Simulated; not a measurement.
# Scatterers in a linear Zn chain, part 2 of 5

Wanted: T(E), conductance and thermopower of the chain with each of a few defects.

DFT PBE, plane waves, PAW; relaxation of a chain's period (the session's first sound run).

So far. Step 2 (Relaxation of atoms and period): The cell's length comes to 2.569 Å with no moment. That is +13 % against the start, more than a small adjustment.

### 3. The perfect wire

This step: DFT PBE, plane waves, PAW; channels and complex bands of a perfect chain.

At the relaxed period the Bloch states of the perfect chain are found at each energy: those that move forward count the open channels, and those that decay describe how a disturbance dies away inside the wire itself. An energy step of 0.035 eV is under the 0.039 eV that the program asks for its thermal average at 300 K.

File input.yaml:

```yaml
crystal:
  lattice:
    - [7.5, 0.0, 0.0]
    - [0.0, 7.5, 0.0]
    - [0.0, 0.0, 2.5686676467]
  atoms:
    - { symbol: Zn, position: [0.5, 0.5, 0.0] }
kpoints:
  mp_grid: { grid: [1, 1, 32] }
scf:
  occupations: { method: fermi_dirac, width: 0.05 }
hamiltonian:
  xc: pbe
output:
  transmission:
    e_range: [-2, 2]
    de: 0.035
    kmesh: [1, 1]
    reduced_basis: true
    leads: [[0, 0]]
```

Run with:

```sh
$ dft run input.yaml --threads 4 --pin off --max-ram 8192MiB --backend cpu --events-out ev --progress --plain --runs-dir out
```

Numbers of over 12 decimals in the logs are rounded to 6 here.

The program printed:

```text
[...]
Crystal: 1 atoms, lattice volume = 144.488 Å³
Basis set: ecut = 420 eV, 2849 PW (Γ)
Bands: 10, of which v1, the nominal top of the filled ones, is band 6 counted from 1 (5 counted from 0)
Symmetry: 16 space group operations
[...]
k-points: 17 of 32
[...]
SCF iter   1: F=—  HF=-3318.082047 eV  |F-HF|=—  |Δ(HF+E_count)|=         —  Δρ=3.04e-3  dr2=2.24e-2  ethr=1.77e-3  ⟨swp⟩=6.1  Hψ=1076  notcnv=0
[...]
SCF iter   7: F=-3318.075556 eV  HF=-3318.075556 eV  |F-HF|=2.68e-10  |Δ(HF+E_count)|=   3.21e-7  Δρ=1.31e-6  dr2=2.77e-9  ethr=8.33e-10  ⟨swp⟩=3.6  Hψ=648  notcnv=0
SCF 1 converged in 7 iterations: F = -3318.075556 eV  dr2 = 2.77e-9
[...]
transmission: 4 of 24 steps passed
transmission: 8 of 24 steps passed
[...]
transmission: 24 of 24 steps passed
Second SCF, for the conductance: iteration 1, dr2 4.293e-4 eV
Second SCF, for the conductance: iteration 2, dr2 4.032e-5 eV
Second SCF, for the conductance: iteration 3, dr2 1.050e-5 eV
Second SCF, for the conductance: iteration 4, dr2 2.295e-7 eV
Second SCF, for the conductance: iteration 5, dr2 2.336e-9 eV
transmission: 4 of 24 steps passed
transmission: 8 of 24 steps passed
[...]
transmission: 24 of 24 steps passed
SCF converged after 7 iterations
Free energy (F): -3318.075556 eV
[...]
Internal energy: -3318.069084 eV  (E = F + TS)
E sigma→0 (E₀):  -3318.072320 eV
Entropy (-TS):   -0.006473 eV (-6.473 meV/atom)
Fermi energy:    -0.929978 eV
[...]
--- Band table (eV; the first three rows and the last of 17) ---
[...]
--- Transmission ---
  basis      : 497 plane waves across, 4 finite elements along
  points     : 1, standing for a mesh of 1 x 1
  filling    : by a second SCF (5 iterations) under fermi_dirac of width 0.025852 eV on a mesh of 1 x 1 x 146, whose Fermi level is -0.882989 eV
  energies   : 115 from -2.000000 to 1.990000 eV about the Fermi level, 0.035000 eV apart; the leads are filled to 0.000000 eV, and channels, transmission and decay are at -0.005000 eV
  crystal 0  : Zn1, at the sites [0, 0], period 2.5687 Å: whole cells are its period
    offset         : up to 0.0000 Å between an atom of the period and one for which it stands
    filled         : 0.0 meV over the level at which it is neutral
    channels       : 0.000000e0 a spin
    conductance    : 2.8711e13 S/m² at 300 K; may be off by some 0.3 % by where its bands' edges are placed, 0.1 % from the distance to neutral
    slowest decay  : 0.0150 /Å at (0.0000, 0.0000)
```

Elapsed: 22 s, on 4 threads of Arm Neoverse V2, shared host; peak memory 0.49 GiB; 76 s of CPU time.

The column dr2 measures how far the density is from self-consistency, as an energy; F and HF (Harris–Foulkes) agree once it is small.

Numbers from this step:

```yaml
energy_at_zero_smearing: -3318.0723 eV
channels_at_the_energy_nearest_the_fermi_level_one_spin: 0
conductance_of_the_lead_as_this_run_defines_it: 0.2084 G₀
slowest_decay_in_the_lead_at_the_energy_nearest_the_fermi_level: 0.015 Å⁻¹
band_gap: 0.1636 eV
```

Open channels of the lead, one spin against energy, zero at the Fermi level:

| energy (eV) | open channels of the lead, one spin |
| --- | --- |
| -2.00 | 1 |
| -1.90 | 1 |
| -1.79 | 1 |
| -1.69 | 1 |
| -1.58 | 1 |
| -1.48 | 1 |
| -1.37 | 1 |
| -1.23 | 1 |
| -1.12 | 1 |
| -1.02 | 1 |
| -0.92 | 1 |
| -0.81 | 1 |
| -0.70 | 1 |
| -0.60 | 1 |
| -0.49 | 1 |
| -0.39 | 1 |
| -0.28 | 1 |
| -0.18 | 1 |
| -0.07 | 1 |
| -0.01 | 0 |
| 0.07 | 0 |
| 0.17 | 2 |
| 0.28 | 2 |
| 0.38 | 2 |
| 0.48 | 2 |
| 0.59 | 2 |
| 0.69 | 3 |
| 0.80 | 3 |
| 0.91 | 3 |
| 1.01 | 3 |
| 1.11 | 3 |
| 1.22 | 3 |
| 1.36 | 3 |
| 1.47 | 3 |
| 1.57 | 3 |
| 1.68 | 3 |
| 1.78 | 4 |
| 1.89 | 4 |
| 1.99 | 4 |

The slowest values at each energy, most degenerate partners merged, listed up to 1.5 1/Å. The Im kz of the slowest decaying states by energy, zero at the Fermi level:

| energy (eV) | decay 1 (Å⁻¹) | decay 2 (Å⁻¹) | decay 3 (Å⁻¹) | decay 4 (Å⁻¹) |
| --- | --- | --- | --- | --- |
| -2.000 | 0.662 | 1.01 | 1.17 | 1.30 |
| -1.790 | 0.632 | 0.982 | 1.15 | 1.28 |
| -1.615 | 0.605 | 0.957 | 1.13 | 1.27 |
| -1.405 | 0.570 | 0.927 | 1.10 | 1.25 |
| -1.195 | 0.531 | 0.895 | 1.08 | 1.23 |
| -0.985 | 0.489 | 0.862 | 1.05 | 1.21 |
| -0.810 | 0.450 | 0.834 | 1.03 | 1.20 |
| -0.600 | 0.396 | 0.799 | 0.999 | 1.18 |
| -0.390 | 0.333 | 0.762 | 0.970 | 1.16 |
| -0.215 | 0.269 | 0.730 | 0.946 | 1.14 |
| -0.005 | 0.0150 | 0.159 | 0.690 | 0.916 |
| 0.205 | 0.0320 | 0.648 | 0.884 | 1.10 |
| 0.415 | 0.0302 | 0.602 | 0.852 | 1.07 |
| 0.590 | 0.0128 | 0.561 | 0.824 | 1.05 |
| 0.800 | 0.508 | 0.789 | 1.03 | 1.07 |
| 1.010 | 0.449 | 0.753 | 1.00 | 1.05 |
| 1.185 | 0.393 | 0.721 | 0.983 | 1.02 |
| 1.395 | 0.313 | 0.681 | 0.957 | 0.995 |
| 1.605 | 0.203 | 0.639 | 0.930 | 0.966 |
| 1.815 | 0.593 | 0.902 | 0.935 | 1.00 |

By hand: the program gives 2.8711 × 10^13 S/m² over the cell's cross-section of 56.25 Å² = 5.625 × 10^-19 m², so one cell conducts 1.615 × 10^-5 S. Divided by G0 = 2e²/h = 7.748 × 10^-5 S this is 0.208 G0, a resistance of 61.9 kΩ.

At the computed energy nearest the Fermi level there are 0 channels a spin, and the thermal average gives 0.208 G₀; the gap is 0.16 eV.

### 4. Relaxing the junction, 16 atoms, spin collinear, defect NO placed at the side, top site

This step: DFT PBE, plane waves, PAW; relaxation of a junction in a chain, ends held.

System of this step: linear Zn chain, NO placed at the side, top site. The cell holds 16 atoms: 14 Zn, 1 N and 1 O. Its edges and angles: a = 7.500 Å, b = 7.500 Å, c = 35.961 Å, α = 90.0°, β = 90.0°, γ = 90.0°. Regions: held atoms, 7 atoms (7 Zn); free atoms, 9 atoms (7 Zn, 1 N and 1 O). Vacuum lies along a and b. The structure's axis is c.

9 atoms at the defect are free to relax, while 7 stay where the perfect chain has them, so that the ends still repeat as a lead.

File input.yaml:

```yaml
crystal:
  lattice:
    - [7.5, 0.0, 0.0]
    - [0.0, 7.5, 0.0]
    - [0.0, 0.0, 35.9613470535]
  atoms:
    - { symbol: Zn, position: [0.5, 0.5, 0.0] }
    - { symbol: Zn, position: [0.5, 0.5, 0.071428571] }
    - { symbol: Zn, position: [0.5, 0.5, 0.142857143] }
    - { symbol: Zn, position: [0.5, 0.5, 0.214285714] }
    - { symbol: Zn, position: [0.5, 0.5, 0.285714286] }
    - { symbol: Zn, position: [0.5, 0.5, 0.357142857] }
    - { symbol: Zn, position: [0.5, 0.5, 0.428571429] }
    - { symbol: Zn, position: [0.5, 0.5, 0.5] }
    - { symbol: Zn, position: [0.5, 0.5, 0.571428571] }
    - { symbol: Zn, position: [0.5, 0.5, 0.642857143] }
    - { symbol: Zn, position: [0.5, 0.5, 0.714285714] }
    - { symbol: Zn, position: [0.5, 0.5, 0.785714286] }
    - { symbol: Zn, position: [0.5, 0.5, 0.857142857] }
    - { symbol: Zn, position: [0.5, 0.5, 0.928571429] }
    - { symbol: "N", position: [0.5, 0.749613333, 0.5], spin: 0.3 }
    - { symbol: O, position: [0.5, 0.905613333, 0.513903817], spin: 0.3 }
magnetization:
  spin_polarized: true
kpoints:
  mp_grid: { grid: [1, 1, 2] }
scf:
  occupations: { method: fermi_dirac, width: 0.05 }
hamiltonian:
  xc: pbe
relax:
  constraints: [{ sites: [0, 1, 2, 3, 11, 12, 13] }]
  f_tol: 0.03
  max_steps: 40
```

The program printed:

```text
[...]
Crystal: 16 atoms, lattice volume = 2022.826 Å³
Basis set: ecut = 420 eV, 39561 PW (Γ), exchange–correlation on 108×108×486 points (8 copies of the dense FFT grid, shifted against one another)
Bands: 108, of which v1, the nominal top of the filled ones, is band 90 counted from 1 (89 counted from 0)
Symmetry: 2 space group operations
[...]
k-points: 2
[...]
Starting moments: Σ|m| = 0.6 μB on 2 of 16 sites
[...]
SCF iter   1: F=—  HF=-47407.928254 eV  |F-HF|=—  |Δ(HF+E_count)|=         —  Δρ=1.79e-2 (↑1.38e-2 ↓1.79e-2)  dr2=6.66e1  dr2_m=1.20e-1  M=0.001 μB ∫|m|=0.101 μB  β_m=0.30  ethr=3.10e-3  ⟨swp⟩=16.0  Hψ=2622  notcnv=0  defer=1
[...]
spin=Collinear: Resta preconditioning applied to the charge; magnetization (m = ρ↑ − ρ↓) channel mixes plain (no charge-response kernel on spin).
SCF iter   2: F=—  HF=-47441.018553 eV  |F-HF|=—  |Δ(HF+E_count)|=    3.31e1  Δρ=3.56e-2 (↑3.56e-2 ↓3.23e-2)  dr2=1.56e3  dr2_m=5.66e-2  M=0.042 μB ∫|m|=0.114 μB  β_m=0.30  ethr=3.10e-3  ⟨swp⟩=7.0  Hψ=1307  notcnv=0  defer=23
[...]
SCF iter  17: F=-47401.565773 eV  HF=-47401.565778 eV  |F-HF|=5.32e-6  |Δ(HF+E_count)|=   2.29e-6  Δρ=4.53e-6 (↑4.53e-6 ↓4.45e-6)  dr2=5.89e-6  dr2_m=4.80e-8  M=1.206 μB ∫|m|=1.731 μB  ethr=1.26e-8  ⟨swp⟩=4.0  Hψ=1513  notcnv=0
SCF 1 converged in 17 iterations: F = -47401.565773 eV  dr2 = 5.89e-6
[...]
relax step   1: F+E_penalty+E_count = -47401.56577267 eV  Δ(F+E_penalty+E_count) = +0.000e0 eV  max|allowed force component| = 4.762e0 eV/Å  Δτ_max = 0.0000 Å  (17 SCF iters, dr2 threshold 2.25e-5 eV, accepted)
[...]
Starting moments: Σ|m| = 0.6 μB on 2 of 16 sites; this step starts from the density that it was given
[...]
SCF iter  11: F=-47401.839581 eV  HF=-47401.839586 eV  |F-HF|=4.91e-6  |Δ(HF+E_count)|=   6.27e-6  Δρ=1.30e-5 (↑1.30e-5 ↓8.84e-6)  dr2=5.56e-6  dr2_m=1.38e-6  M=1.216 μB ∫|m|=1.749 μB  ethr=2.97e-9  ⟨swp⟩=1.0  Hψ=1239  notcnv=0
SCF 2 converged in 11 iterations: F = -47401.839581 eV  dr2 = 5.56e-6
relax step   2: F+E_penalty+E_count = -47401.83958107 eV  Δ(F+E_penalty+E_count) = -2.738e-1 eV  max|allowed force component| = 2.507e0 eV/Å  Δτ_max = 0.1936 Å  (11 SCF iters, dr2 threshold 1.00e-4 eV, accepted)
SCF iter   1: F=—  HF=-47401.851899 eV  |F-HF|=—  |Δ(HF+E_count)|=         —  Δρ=4.37e-3 (↑4.37e-3 ↓3.97e-3)  dr2=4.19e-1  dr2_m=1.40e-1  M=1.204 μB ∫|m|=1.661 μB  β_m=0.30  ethr=1.98e-3  ⟨swp⟩=4.8  Hψ=1360  notcnv=0  defer=2
[...]
SCF iter  11: F=-47401.952994 eV  HF=-47401.952996 eV  |F-HF|=1.60e-6  |Δ(HF+E_count)|=   3.95e-6  Δρ=1.18e-5 (↑1.18e-5 ↓8.55e-6)  dr2=3.12e-6  dr2_m=1.41e-6  M=1.189 μB ∫|m|=1.722 μB  ethr=4.43e-9  ⟨swp⟩=2.0  Hψ=1242  notcnv=0
SCF 3 converged in 11 iterations: F = -47401.952994 eV  dr2 = 3.12e-6
[...]
relax step   3: F+E_penalty+E_count = -47401.95299449 eV  Δ(F+E_penalty+E_count) = -1.134e-1 eV  max|allowed force component| = 3.356e-1 eV/Å  Δτ_max = 0.1936 Å  (11 SCF iters, dr2 threshold 1.00e-4 eV, accepted)
[... from here on, the SCF cycles and remarks between the steps are left out ...]
relax step   4: F+E_penalty+E_count = -47401.98094171 eV  Δ(F+E_penalty+E_count) = -2.795e-2 eV  max|allowed force component| = 2.124e-1 eV/Å  Δτ_max = 0.2000 Å  (11 SCF iters, dr2 threshold 7.04e-6 eV, accepted)
relax step   5: F+E_penalty+E_count = -47401.99758960 eV  Δ(F+E_penalty+E_count) = -1.665e-2 eV  max|allowed force component| = 2.799e-1 eV/Å  Δτ_max = 0.1985 Å  (11 SCF iters, dr2 threshold 2.82e-6 eV, accepted)
relax step   6: F+E_penalty+E_count = -47402.00916972 eV  Δ(F+E_penalty+E_count) = -1.158e-2 eV  max|allowed force component| = 2.396e-1 eV/Å  Δτ_max = 0.1963 Å  (11 SCF iters, dr2 threshold 3.14e-5 eV, accepted)
relax step   7: F+E_penalty+E_count = -47402.01814235 eV  Δ(F+E_penalty+E_count) = -8.973e-3 eV  max|allowed force component| = 1.638e-1 eV/Å  Δτ_max = 0.1965 Å  (11 SCF iters, dr2 threshold 4.21e-5 eV, accepted)
relax step   8: F+E_penalty+E_count = -47402.02416393 eV  Δ(F+E_penalty+E_count) = -6.022e-3 eV  max|allowed force component| = 9.150e-2 eV/Å  Δτ_max = 0.1963 Å  (12 SCF iters, dr2 threshold 1.25e-5 eV, accepted)
relax step   9: F+E_penalty+E_count = -47402.02586200 eV  Δ(F+E_penalty+E_count) = -1.698e-3 eV  max|allowed force component| = 1.069e-1 eV/Å  Δτ_max = 0.1950 Å  (16 SCF iters, dr2 threshold 2.61e-6 eV, accepted)
relax step  10: F+E_penalty+E_count = -47402.02945654 eV  Δ(F+E_penalty+E_count) = -3.595e-3 eV  max|allowed force component| = 1.728e-2 eV/Å  Δτ_max = 0.0969 Å  (14 SCF iters, dr2 threshold 3.56e-6 eV, accepted)
relax step  11: F+E_penalty+E_count = -47402.02945660 eV  Δ(F+E_penalty+E_count) = -5.720e-8 eV  max|allowed force component| = 1.724e-2 eV/Å  Δτ_max = 0.0000 Å  (5 SCF iters, accepted)
relax step  12: F+E_penalty+E_count = -47402.02968016 eV  Δ(F+E_penalty+E_count) = -2.236e-4 eV  max|allowed force component| = 3.661e-2 eV/Å  Δτ_max = 0.0455 Å  (15 SCF iters, accepted)
relax step  13: F+E_penalty+E_count = -47402.03003740 eV  Δ(F+E_penalty+E_count) = -3.572e-4 eV  max|allowed force component| = 8.131e-3 eV/Å  Δτ_max = 0.0257 Å  (11 SCF iters, dr2 threshold 1.33e-6 eV, accepted)
relax step  14: F+E_penalty+E_count = -47402.03003741 eV  Δ(F+E_penalty+E_count) = -1.135e-8 eV  max|allowed force component| = 8.141e-3 eV/Å  Δτ_max = 0.0000 Å  (5 SCF iters, accepted)
relax step  15: F+E_penalty+E_count = -47402.03027542 eV  Δ(F+E_penalty+E_count) = -2.380e-4 eV  max|allowed force component| = 8.367e-3 eV/Å  Δτ_max = 0.0456 Å  (15 SCF iters, accepted)
SCF iter   1: F=—  HF=-47402.027509 eV  |F-HF|=—  |Δ(HF+E_count)|=         —  Δρ=8.03e-4 (↑8.03e-4 ↓5.28e-4)  dr2=8.14e-3  dr2_m=4.66e-3  M=1.095 μB ∫|m|=1.613 μB  β_m=0.30  ethr=5.28e-5  ⟨swp⟩=4.0  Hψ=1447  notcnv=0  defer=8
[...]
SCF iter  14: F=-47402.030445 eV  HF=-47402.030445 eV  |F-HF|=1.14e-8  |Δ(HF+E_count)|=   5.37e-9  Δρ=3.85e-7 (↑3.85e-7 ↓2.87e-7)  dr2=1.37e-8  dr2_m=1.24e-9  M=1.096 μB ∫|m|=1.601 μB  ethr=2.64e-11  ⟨swp⟩=2.0  Hψ=1210  notcnv=0
SCF 16 converged in 14 iterations: F = -47402.030445 eV  dr2 = 1.37e-8
relax step  16: F+E_penalty+E_count = -47402.03044540 eV  Δ(F+E_penalty+E_count) = -1.700e-4 eV  max|allowed force component| = 8.771e-3 eV/Å  Δτ_max = 0.0558 Å  (14 SCF iters, accepted)
NSCF: frozen V_eff on 2 k-points
the band table was solved once a step of the walk had ended and its energy, with any forces and stress, was formed, with the checks that follow a solve (1964 applications of the Hamiltonian). They found nothing against the state; the energy, forces and stress were not computed again (output.eigenvalues in the input reference)
SCF converged after 14 iterations
Magnetization: 1.0961 μB (90.0480 up, 88.9520 down)
Absolute magnetization: 1.6053 μB (∫|ρ↑−ρ↓|, with the PAW one-centre terms)
[...]
Per-site moments (μB) at R_I (Å): [(-0.00426678, 1.059575), (-0.00388147, 1.059575), (-0.00369591, 1.059575), (-0.00375638, 1.059575), (-0.00416141, 1.078195), (-0.00438437, 1.061553), (-0.00375152, 1.019072), (0.011585, 0.834532), (-0.0057502, 1.046619), (-0.00767966, 1.055927), (-0.00733105, 1.076639), (-0.00643687, 1.059575), (-0.00555665, 1.059575), (-0.00482005, 1.059575), (0.269899, 0.502110), (0.263784, 0.502110)]
Free energy (F): -47402.030445 eV
[...]
Internal energy: -47401.991287 eV  (E = F + TS)
E sigma→0 (E₀):  -47402.010866 eV
Entropy (-TS):   -0.039158 eV (-2.447 meV/atom)
Fermi energy:    -1.088344 eV
[...]
--- Forces (eV/Å), atoms counted from 1 ---
  atom   1  Zn    -0.00000000    -0.00011865    -0.00105558
  atom   2  Zn    -0.00000000     0.00050800    -0.00898366
  atom   3  Zn    -0.00000000    -0.00286356    -0.00824028
  atom   4  Zn     0.00000000     0.00650690     0.17150853
  atom   5  Zn     0.00000000    -0.00088961     0.00877079
  atom   6  Zn    -0.00000000     0.00043599    -0.00304707
  atom   7  Zn     0.00000000    -0.00215809     0.00151893
  atom   8  Zn    -0.00000000    -0.00560712    -0.00372143
  atom   9  Zn    -0.00000000     0.00052939    -0.00002017
  atom  10  Zn     0.00000000    -0.00011147     0.00376541
  atom  11  Zn    -0.00000000    -0.00183698    -0.00089808
  atom  12  Zn    -0.00000000     0.00374601    -0.18065416
  atom  13  Zn     0.00000000    -0.00110009     0.01237441
  atom  14  Zn     0.00000000     0.00025089     0.00909756
  atom  15  N      0.00000000     0.00684414     0.00003993
  atom  16  O     -0.00000000    -0.00412456    -0.00041061
  max |Σ_I F_I| component: 4.45e-5 eV/Å
--- Band table (eV) ---
  k-point 0 ↑: bands = [... 86 lower, -2.4048, -2.2018, -1.7469, -1.3855, -0.9019, -0.9007, -0.7226, -0.7210, ... 14 higher]
  k-point 1 ↑: bands = [... 86 lower, -2.8876, -1.8096, -1.7469, -1.5260, -0.9015, -0.9012, -0.8040, -0.7264, ... 14 higher]
  k-point 0 ↓: bands = [... 86 lower, -2.3546, -2.1821, -1.1540, -0.9125, -0.9103, -0.7336, -0.7295, -0.6218, ... 14 higher]
  k-point 1 ↓: bands = [... 86 lower, -2.8596, -1.6557, -1.5167, -0.9114, -0.9106, -0.7480, -0.7278, -0.5675, ... 14 higher]
--- Relaxed structure (16 steps of the walk, 16 accepted, 0 SCFs on fresh bases) ---
  F+E_penalty+E_count = -47402.03044540 eV   max|allowed force component| = 8.771e-3 eV/Å
  atoms:
    - { symbol: Zn, position: [0.5, 0.5, 0.0] }
    - { symbol: Zn, position: [0.5, 0.5, 0.071429] }
    - { symbol: Zn, position: [0.5, 0.5, 0.142857143] }
    - { symbol: Zn, position: [0.5, 0.5, 0.214286] }
    - { symbol: Zn, position: [0.5, 0.504828, 0.287255] }
    - { symbol: Zn, position: [0.5, 0.512097, 0.359923] }
    - { symbol: Zn, position: [0.5, 0.527714, 0.431411] }
    - { symbol: Zn, position: [0.5, 0.547363, 0.499987] }
    - { symbol: Zn, position: [0.5, 0.476708, 0.568986] }
    - { symbol: Zn, position: [0.5, 0.498304, 0.640026] }
    - { symbol: Zn, position: [0.5, 0.500622, 0.712603] }
    - { symbol: Zn, position: [0.5, 0.5, 0.785714] }
    - { symbol: Zn, position: [0.5, 0.5, 0.857143] }
    - { symbol: Zn, position: [0.5, 0.5, 0.928571] }
    - { symbol: N, position: [0.5, 0.774972, 0.530179] }
    - { symbol: O, position: [0.5, 0.847381, 0.560472] }
```

The job ended after 5.5 min (4 threads; peak memory 4 GiB; 21 min of CPU time).

The steps of the relaxation:

| step | energy less that of the first step (eV) | largest force component (eV/Å) |
| --- | --- | --- |
| 1 | 0.0000 | 4.7620 |
| 2 | -0.2738 | 2.5066 |
| 3 | -0.3872 | 0.3356 |
| 4 | -0.4152 | 0.2124 |
| 5 | -0.4318 | 0.2799 |
| 6 | -0.4434 | 0.2396 |
| 7 | -0.4524 | 0.1638 |
| 8 | -0.4584 | 0.0915 |
| 9 | -0.4601 | 0.1069 |
| 10 | -0.4637 | 0.0173 |
| 11 | -0.4637 | 0.0172 |
| 12 | -0.4639 | 0.0366 |
| 13 | -0.4643 | 0.0081 |
| 14 | -0.4643 | 0.0081 |
| 15 | -0.4645 | 0.0084 |
| 16 | -0.4647 | 0.0088 |

The run keeps the 2 symmetry operations that it works with, so distortions that break them were not tested.

The atoms that moved most (Å):

| atom | dx | dy | dz | length |
| --- | --- | --- | --- | --- |
| O16 | 0.000 | -0.437 | 1.675 | 1.731 |
| N15 | 0.000 | 0.190 | 1.085 | 1.102 |
| Zn8 | 0.000 | 0.355 | 0.000 | 0.355 |
| Zn7 | 0.000 | 0.208 | 0.102 | 0.232 |
| Zn9 | 0.000 | -0.175 | -0.088 | 0.196 |
| Zn6 | 0.000 | 0.091 | 0.100 | 0.135 |
| Zn10 | 0.000 | -0.013 | -0.102 | 0.103 |
| Zn5 | 0.000 | 0.036 | 0.055 | 0.066 |

Numbers from this step:

| Quantity | Value |
| --- | --- |
| energy at zero smearing | -47402.0109 eV |
| total moment | 1.096 μB |
| absolute moment | 1.605 μB |

Site moment by atom:

| atom | site moment (μB) |
| --- | --- |
| Zn1 | -0.004 |
| Zn2 | -0.004 |
| Zn3 | -0.004 |
| Zn4 | -0.004 |
| Zn5 | -0.004 |
| Zn6 | -0.004 |
| Zn7 | -0.004 |
| Zn8 | 0.012 |
| Zn9 | -0.006 |
| Zn10 | -0.008 |
| Zn11 | -0.007 |
| Zn12 | -0.006 |
| Zn13 | -0.006 |
| Zn14 | -0.005 |
| N15 | 0.270 |
| O16 | 0.264 |

The largest force component on a free atom ends at 0.009 eV/Å, under the limit of 0.03. N ends nearest to O at 1.22 Å and Zn at 2.02 Å; its sphere holds +0.27 μB.

[end of part 2 of 5]

[Logs are printed without paths, hosts, clocks, repeated set-up lines and the standing remarks that a program may print on its own settings, such as how far it seeks lower states.]

[Hosts, paths, dates, database ids (printed as entryN), source tags and the programs' standing remarks are cut or masked in the printed files.]
